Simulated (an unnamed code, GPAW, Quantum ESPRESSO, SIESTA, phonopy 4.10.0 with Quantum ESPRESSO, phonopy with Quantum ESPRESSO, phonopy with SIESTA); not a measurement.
## SrLi: vibrational entropy S against temperature, fitted and tested on a withheld row

System: SrLi, 1 Li and 1 Sr in the cell, space group Pm-3m. Cell as run: a = 4.102, b = 4.102, c = 4.102 Å, angles 90.0, 90.0, 90.0°, 2 atoms.

Method: DFT LDA, scalar-relativistic, plane waves, JTH PAW pseudopotentials (phonopy 4.10.0 with Quantum ESPRESSO 7.5). Settings shared by all rows: X LDA, P JTH PAW, cutoff 50 Ry, smearing width 0.00735 Ry, 4×4×4 k-mesh, own relaxed cell on, 2×2×2 supercell, displacement 0.03 Å, n displaced cells 2. These are harmonic frequencies at zero temperature: anharmonic shifts and linewidths and thermal expansion are left out. The runs are without spin polarisation, although the cell has an odd electron count or an open d or f shell, so a magnetic state was not tested. The q mesh stands for a supercell only 8.2 Å across, so branches between the solved wavevectors are rough.

Harmonic thermodynamic functions per atom, summed by phonopy over a mesh off the zone centre; melting is ignored.

Computed values, one withheld:

| temperature (K) | vibrational entropy S (J/mol-atom/K) |
| --- | --- |
| 0 | 0.00 |
| 50 | 7.06 |
| 100 | 16.66 |
| 200 | 30.73 |
| 300 | 40.14 |
| 400 | 47.05 |
| 500 | ? |
| 600 | 56.98 |
| 700 | 60.78 |
| 800 | 64.09 |
| 900 | 67.01 |
| 1000 | 69.62 |

Choose a law, fit it, and give the withheld vibrational entropy S (temperature = 500 K).

**Law.** At high temperature the harmonic entropy is S = 3R [ln(T/θ₀) + 1] + b/T², with kθ₀ the geometric mean of ħω, so S − 3R ln T is a straight line in 1/T² (3R = 24.943 J/(mol K), T in K). Only rows from 300 K up are used. In symbols, S − 3R ln T = c0 + c1 (10⁴/T²), with vibrational entropy S in J/mol-atom/K.

**Fit.** Least squares on 7 rows: the means are 0.0371096 for 10⁴/T² and -102.533 for S − 3R ln T; the sums about the means are Sxx = 0.00829651 and Sxy = 0.0449203. So c1 = Sxy/Sxx = 5.4144 and c0 = -102.533 − c1 × 0.0371096 = -102.734.

```csv
temperature (K),10⁴/T²,S − 3R ln T,computed,fit,computed − fit
300,0.11111,-102.1317,40.14,40.139,0.001
400,0.0625,-102.3975,47.05,47.052,-0.002
600,0.027778,-102.5812,56.98,56.978,0.002
700,0.020408,-102.6262,60.78,60.783,-0.003
800,0.015625,-102.6469,64.09,64.088,0.002
900,0.012346,-102.6649,67.01,67.008,0.002
1000,0.01,-102.6829,69.62,69.623,-0.003
```

The intercept is 3R (1 − ln θ₀), so θ₀ = exp(1 − c0/3R) = 167 K, or 116 cm⁻¹.

**Prediction.** At temperature = 500 K, 10⁴/T² = 0.04, the fit gives S − 3R ln T = -102.5174, so the law predicts 52.496 J/mol-atom/K. The computed value is 52.50 J/mol-atom/K, within one unit of its last digit of the prediction. The row lies between fitted rows, so this is an interpolation.

Run time: 11 min on 4 threads of Arm Neoverse V2, shared host (Quantum ESPRESSO, forces on displaced supercells, LDA, SrLi, 2 atoms in the unit cell, k-mesh 4×4×4, supercell 2×2×2).

[Host names and launcher messages were left out of these logs when they were recorded.]

[Logs are printed without paths, hosts, clocks, repeated set-up lines and the standing remarks that a program may print on its own settings, such as how far it seeks lower states.]

[Hosts, paths, dates, database ids (printed as entryN), source tags and the programs' standing remarks are cut or masked in the printed files.]
